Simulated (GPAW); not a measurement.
Records of electronic-structure calculations.

```
1T-CrSTe monolayer: simulated STM images
1.0
     3.46674    0.00000    0.00000
    -1.73337    3.00229    0.00000
     0.00000    0.00000   21.09150
Te Cr S
1 1 1
Direct
  0.66667 0.33333 0.42671
  0.00000 0.00000 0.51813
  0.33333 0.66666 0.57329
# method: GPAW, PAW setups; slab in vacuum (and 1 further level or step)
# program: GPAW 26.7.0
# settings of one run: mode pw, cutoff 400 eV, PBE, k mesh (9, 9), fermi-dirac smearing, smearing width 0.05 eV, nbands 160, dipole on, probe 6.8 Å, height 3.5 Å, vac 9 Å, STM (-1.5, 2) V, collinear spin, starting moments 0 3 0 μB
# cost: 2 runs, 13 min in all on 1 thread of Arm Neoverse V1, shared host (the runs of this entry)
# notes: The images are of Tersoff-Hamann type: an s-wave tip, no tip-sample forces, heights closer than in a microscope. The relaxation of atoms and cell ran in a fully periodic cell without the dipole layer, so the atoms of this polar layer felt a small spurious field. One magnetic start was tried; another order may lie lower. The layer’s cell and atoms come from the relaxation; spin-orbit coupling and temperature are left out.
# work function, upper and lower face: 5.650 and 4.781 eV
# dipole along the normal: -0.0502 e Å
# corrugation at -1.5 V: 0.350 Å
# corrugation at 2 V: 0.191 Å
```

[Logs are printed without paths, hosts, clocks, repeated set-up lines and the standing remarks that a program may print on its own settings, such as how far it seeks lower states.]

[Hosts, paths, dates, database ids (printed as entryN), source tags and the programs' standing remarks are cut or masked in the printed files.]
